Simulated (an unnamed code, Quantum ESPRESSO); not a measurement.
# STM maps of 1T-HfTe2, 1 layer, part 4 of 5

Aim: filled- and empty-state images of 1T-HfTe2, 1 layer in the Tersoff-Hamann picture.

Quantum ESPRESSO 7.5; plane-wave DFT, LDA, GBRV ultrasoft pseudopotentials; geometry and cross-check by the unnamed code with PAW datasets.

So far. Step 2 (Geometry from the unnamed code): The relaxation lowers the energy by 41 meV an atom. Step 4 (Electrostatic potential): The vacuum is flat to 0.1 meV/Å, so its level is well defined. Inside the slab the curve depends on the local part of the pseudopotentials; only the vacuum level has a meaning of its own.

## 8. Image for the window -0.3 to 0 eV

Input file ildos2.in:

```
&inputpp
  prefix = 'nscf'
  outdir = './out'
  filplot = 'ildos2.dat'
  plot_num = 10
  emin = -1.0517
  emax = -0.7517
/
```

Launch:

```sh
$ OMP_NUM_THREADS=1 mpirun -n 4 pp.x -in ildos2.in > ildos2.out
```

This step gave:

```
decay constant κ of the states from -0.3 to 0 eV (the density falls as exp(−2κz)) : 1.412 Å⁻¹
```

Window -0.3 to 0 eV. Table of planar mean of the window's density by height over the top atom:

```
height over the top atom (Å)  planar mean of the window's density (e/Å³)
                        1.50                                      1.9e-4
                        1.70                                      1.1e-4
                        1.90                                      6.4e-5
                        2.10                                      3.6e-5
                        2.30                                      2.0e-5
                        2.50                                      1.2e-5
                        2.70                                      6.5e-6
                        2.90                                      3.7e-6
                        3.10                                      2.1e-6
                        3.30                                      1.2e-6
                        3.50                                      6.8e-7
                        3.70                                      3.8e-7
                        3.90                                      2.2e-7
                        4.10                                      1.3e-7
                        4.30                                      7.7e-8
                        4.50                                      4.9e-8
                        4.70                                      3.0e-8
                        4.90                                      1.5e-8
```

Density over a1 and a2. Window -0.3 to 0 eV about the Fermi level; constant height, 2.5 Å over the top atom.

Ten even steps from '_' (0.11 × 1e-5 e/Å³) to '@' (3.51 × 1e-5 e/Å³), each cell a mean:
```
____________....::::------======++++++========----::::......____________
________......::----====++++++********++++++====----::......____________
______....::::--====++++****########******++++==----::::....____________
__....::::--====++****####%%%%%%%%%%####****++==----::......____________
....::----==++++**####%%%%@@@@@@%%%%%%##****++==----::....______________
..::----==++**####%%@@@@@@@@@@@@@@%%%%##**++++==--::::....____________..
::--====++**####%%@@@@@@@@@@@@@@@@%%####**++==----::......________......
----==++**####%%@@@@@@@@@@@@@@@@%%%%##**++====--::::....________......::
--==++++**##%%%%@@@@@@@@@@@@%%%%####**++====--::::....________......::::
--==++****##%%%%%%@@@@@@%%%%%%##****++==----::::....________......::::--
====++****####%%%%%%%%%%####****++++==----::......__________......::::--
====++++******########******++++==----::::......__________......::::::--
--====++++++********++++++====----::::::......____________........::::--
----========++++========------::::........________________........::::::
::--------------------::::::::........______________________........::::
::::::::::::::::::::::............__________________________............
............................____________________________________........
__............________________________............______________________
______________________________........................__________________
________________________............::::::::::..........________________
____________________......::::::::::::--::::::::::........______________
________________......::::::--------------------::::......______________
```
Columns: a1 from 0 to 0.972; rows upwards: a2 from 0 to 0.972.

## 9. Image for the window 0 to 2.2 eV

Input file ildos3.in:

```
&inputpp
  prefix = 'nscf'
  outdir = './out'
  filplot = 'ildos3.dat'
  plot_num = 10
  emin = -0.7517
  emax = 1.4483
/
```

Launch:

```sh
$ OMP_NUM_THREADS=1 mpirun -n 4 pp.x -in ildos3.in > ildos3.out
```

This step gave:

```
corrugation, 0 to 2.2 eV, current set at 2.5 Å                                   : 0.7929 Å
corrugation, 0 to 2.2 eV, current set at 3.5 Å                                   : 0.3136 Å
decay constant κ of the states from 0 to 2.2 eV (the density falls as exp(−2κz)) : 0.9397 Å⁻¹
```

Window 0 to 2.2 eV. Planar mean of the window's density against height over the top atom:

```
height over the top atom (Å)  planar mean of the window's density (e/Å³)
                        1.50                                     0.00787
                        1.70                                     0.00570
                        1.90                                     0.00406
                        2.10                                     0.00286
                        2.30                                     0.00199
                        2.50                                     0.00138
                        2.70                                      9.5e-4
                        2.90                                      6.5e-4
                        3.10                                      4.5e-4
                        3.30                                      3.1e-4
                        3.50                                      2.1e-4
                        3.70                                      1.4e-4
                        3.90                                      1.0e-4
                        4.10                                      6.9e-5
                        4.30                                      4.8e-5
                        4.50                                      3.4e-5
                        4.70                                      2.4e-5
                        4.90                                      1.6e-5
```

Tip height over the top atom over a1 and a2. Window 0 to 2.2 eV about the Fermi level; constant current, set by the mean density at 2.5 Å.

Ten even steps from '_' (1.98 Å) to '@' (2.77 Å), each cell a mean:
```
____....::--====++++****##########%%%%##########****++++==----::..______
....::----==++++****######%%%%%%%%%%%%%%%%######****++++==----::....____
::::--====++****####%%%%%%%%%%%%@@%%%%%%%%%%####****++++==----::........
--====++++**####%%%%%%%%@@@@@@@@@@@@@@%%%%%%####****++++==----::::::::::
==++++****####%%%%%%@@@@@@@@@@@@@@@@@@@@%%%%####****++++==------::::----
++++**####%%%%%%@@@@@@@@@@@@@@@@@@@@@@@@%%%%####****++++====--------====
****####%%%%%%@@@@@@@@@@@@@@@@@@@@@@@@%%%%%%####**++++==============++++
**####%%%%%%@@@@@@@@@@@@@@@@@@@@@@@@%%%%%%####****++++============++++**
####%%%%%%@@@@@@@@@@@@@@@@@@@@@@@@%%%%%%####****++++++==========++++****
####%%%%%%@@@@@@@@@@@@@@@@@@@@@@%%%%%%####******++++==========++++******
####%%%%%%%%@@@@@@@@@@@@@@@@%%%%%%%%####******++++==========++++++****##
####%%%%%%%%%%%%%%%%%%%%%%%%%%########****++++++==========++++++******##
########%%%%%%%%%%%%%%%%########********++++++============++++++********
**########################********++++++++++==============++++++++******
****************************++++++++++====================++++++++++++**
++++++++++++++++++++++++++++++++++============================++++++++++
========================================================================
--------------------================++++++++++++++================------
::::::::::::::::------==========++++++++++++++++++++++========------::::
............::::------====++++++++++**********++++++++======----::::....
________....::::--======++++**********************++++====----::::....__
________..::::--====++++******##############******++++++==----::....____
```
Columns: a1 from 0 to 0.972; rows upwards: a2 from 0 to 0.972.

## 10. The same in the unnamed code

As a check, the same structure is run in the unnamed code.

Level of this step: plane-wave DFT, PBE, unnamed-code PAW (unnamed code).

Input file input.yaml:

```yaml
crystal:
  lattice:
    - [3.97, 0.0, 0.0]
    - [-1.985, 3.438120853, 0.0]
    - [0.0, 0.0, 19.7931473299]
  atoms:
    - { symbol: Te, position: [0.6666666667, 0.3333333333, 0.4103688567] }
    - { symbol: Hf, position: [0.0, 0.0, 0.5] }
    - { symbol: Te, position: [0.3333333333, 0.6666666667, 0.5896311433] }
kpoints:
  mp_grid: { grid: [18, 18, 1] }
hamiltonian:
  xc: pbe
scf:
  occupations: { method: fermi_dirac, width: 0.05 }
  convergence: { dr2_threshold: 1.0e-08 }
output:
  band_densities:
    - { e_range: [-1.0, 0.0] }
    - { e_range: [0.0, 1.0] }
    - { e_range: [-0.3, 0.0] }
    - { e_range: [0.0, 2.2] }
  write_potential: true
  write_density: true
  volumetric_format: npy
```

Launch:

```sh
$ dft run input.yaml --threads 4 --pin off --max-ram 8192MiB --backend cpu --events-out ev --progress --plain --runs-dir out
```

Numbers of over 12 decimals in the logs are rounded to 6 here.

Log:

```text
[...]
Crystal: 3 atoms, lattice volume = 270.163 Å³
Basis set: ecut = 420 eV, 5335 PW (Γ)
Bands: 35, of which v1, the nominal top of the filled ones, is band 29 counted from 1 (28 counted from 0)
Symmetry: 12 space group operations
[...]
k-points: 37 of 324
[...]
SCF iter   1: F=—  HF=-29683.735591 eV  |F-HF|=—  |Δ(HF+E_count)|=         —  Δρ=9.86e-4  dr2=1.19e-2  ethr=1.77e-3  ⟨swp⟩=9.0  Hψ=5781  notcnv=0  defer=2
[...]
SCF iter   8: F=-29683.735074 eV  HF=-29683.735074 eV  |F-HF|=1.16e-9  |Δ(HF+E_count)|=   5.08e-9  Δρ=5.22e-7  dr2=6.07e-10  ethr=1.72e-11  ⟨swp⟩=9.4  Hψ=3849  notcnv=0
SCF 1 converged in 8 iterations: F = -29683.735074 eV  dr2 = 6.07e-10
[...]
NSCF: frozen V_eff on 29 k-points
WARN: The output density's exchange-correlation potential varies sharply where the density is thin. Do not read a vacuum level from v_tot or v_xc, or from such a field of the output density. On a cell that repeats whose density bears no net charge and no dipole along the vacuum's axis use v_es (v_loc + v_h of the components); under efield.dipole_correction with no amplitude use v_es + v_field, which holds any externa [...]
SCF converged after 8 iterations
Free energy (F): -29683.735074 eV
[...]
Internal energy: -29683.729260 eV  (E = F + TS)
E sigma→0 (E₀):  -29683.732167 eV
Entropy (-TS):   -0.005814 eV (-1.938 meV/atom)
Fermi energy:    0.651182 eV
[...]
--- Band table (eV; the first three rows and the last of 37) ---
  k-point 0: bands = [... 25 lower, -1.4166, -0.7977, 0.9601, 0.9601, 1.5426, 1.5426, 1.6142, 4.3880, ... 2 higher]
  k-point 1: bands = [... 25 lower, -1.4067, -0.6704, 0.5298, 0.7564, 1.5456, 1.7467, 1.8421, 4.4338, ... 2 higher]
  k-point 2: bands = [... 25 lower, -1.3813, -0.4912, -0.1946, 0.4243, 1.4589, 2.0753, 2.1402, 4.0467, ... 2 higher]
  k-point 36: bands = [... 25 lower, -2.9877, -1.8824, -1.5591, -1.5591, 2.1569, 2.6800, 2.6800, 4.4098, ... 2 higher]
--- Band densities, each state counted as filled ---
  window                                       electrons  max residual (eV)  cut levels
  e_range: [-1, 0]                              0.611111             1.4e-5           0
  e_range: [0, 1]                               1.586420             4.8e-4           0
  e_range: [-0.3, 0]                            0.166667             1.4e-5           0
  e_range: [0, 2.2]                             4.067901             8.0e-5           0
```

Wall time 6.8 s (4 threads); peak memory 0.99 GiB.

Read from the output:

| Property | Result |
| --- | --- |
| free energy | -29683.7351 eV |
| energy at zero smearing | -29683.7322 eV |
| smearing term TS | 0.005814 eV |
| Fermi energy | 0.6512 eV |
| corrugation, -1 to 0 eV, current set at 3.5 Å | 0.6069 Å |
| decay constant κ of the states from -1 to 0 eV (the density falls as exp(−2κz)) | 1.262 Å⁻¹ |
| apparent barrier height (κ/0.512)², -1 to 0 eV | 6.072 eV |
| corrugation, 0 to 1 eV, current set at 2.5 Å | 1.349 Å |
| corrugation, 0 to 1 eV, current set at 3.5 Å | 0.5849 Å |
| decay constant κ of the states from 0 to 1 eV (the density falls as exp(−2κz)) | 1.091 Å⁻¹ |
| apparent barrier height (κ/0.512)², 0 to 1 eV | 4.536 eV |
| corrugation, -0.3 to 0 eV, current set at 3.5 Å | 1.301 Å |
| decay constant κ of the states from -0.3 to 0 eV (the density falls as exp(−2κz)) | 1.390 Å⁻¹ |
| apparent barrier height (κ/0.512)², -0.3 to 0 eV | 7.358 eV |

Tip height over the top atom over a1 and a2. Window -1 to 0 eV about the Fermi level; constant current, set by the mean density at 3.5 Å.

Ten even steps from '_' (3.12 Å) to '@' (3.72 Å):
```
____..::--==++++**##################**++++==--::..____
__..::--==++****####%%%%%%%%%%%%####****++==--::..____
..::--==++****####%%%%%%%%%%%%%%####****++==--::......
::--==++****##%%%%%%@@@@@@@@%%%%%%##****++==--::......
--==++****##%%%%%%@@@@@@@@@@%%%%%%##****++==--::::::::
==++****##%%%%@@@@@@@@@@@@@@@@%%%%##****++==--::::::--
++++**##%%%%@@@@@@@@@@@@@@@@@@%%%%##**++++==--------==
++**####%%%%@@@@@@@@@@@@@@@@%%%%####**++====------====
**####%%%%@@@@@@@@@@@@@@@@@@%%%%####**++====----====++
**##%%%%@@@@@@@@@@@@@@@@@@@@%%%%##**++++==========++++
####%%%%@@@@@@@@@@@@@@@@@@%%%%####**++============++**
####%%%%@@@@@@@@@@@@@@@@%%%%####**++++==========++++**
####%%%%@@@@@@@@@@@@@@%%%%####****++============++****
####%%%%%%%%@@@@%%%%%%%%####****++++==========++++****
####%%%%%%%%%%%%%%%%%%####****++++============++++****
########%%%%%%%%########****++++====------====++++****
**##################****++++++====--------====++++++**
********************++++++======----------======++++++
++++**********++++++++==========--------==========++++
++++++++++++++++================------================
======================================================
--------------------==========================--------
::::::::::::::------========++++++++========------::::
..........::::----======++++++++++++++======----::::..
______....::::--====++++++********++++++====--::::....
______....::--====++++**************++++====--::....__
______..::--==++++****############****++++==--::..____
```
Columns: a1 from 0 to 0.963; rows upwards: a2 from 0 to 0.963.

Tip height over the top atom over a1 and a2. Window 0 to 1 eV about the Fermi level; constant current, set by the mean density at 2.5 Å.

Ten even steps from '0' (1.51 Å) to '9' (2.86 Å):
```
001245667788888887766542100
012456677888888887766542100
124566788889998888766542100
245667888999999888766542111
456678889999999888766543223
566788999999999988766543234
567888999999999888765543345
677889999999999887765444445
778899999999999887765444456
788899999999998887665444566
788999999999998877655445567
788999999999988776655555667
888999999999888776555555677
888899999988887766555556677
788888988888777665555556677
788888888887776655545556677
777888887777666555445556667
777777777766655554445555666
666666666665555544445555566
566666655555555555555555555
555555554444555555555544445
444444444444555555555444444
222223334445556666555444333
111112234455666666655443221
000012344566677776665443210
000013455667777777665543100
000124556777788777765542100
```
Columns: a1 from 0 to 0.963; rows upwards: a2 from 0 to 0.963.

(Part 4 of 5 ends here.)

[Logs are printed without paths, hosts, clocks, repeated set-up lines and the standing remarks that a program may print on its own settings, such as how far it seeks lower states.]

[Hosts, paths, dates, database ids (printed as entryN), source tags and the programs' standing remarks are cut or masked in the printed files.]

[Maps of the electrostatic potential energy from the unnamed code leave out the sawtooth potential of an applied field or a dipole correction, so their vacuum need not be flat; planar profiles and work functions include it.]
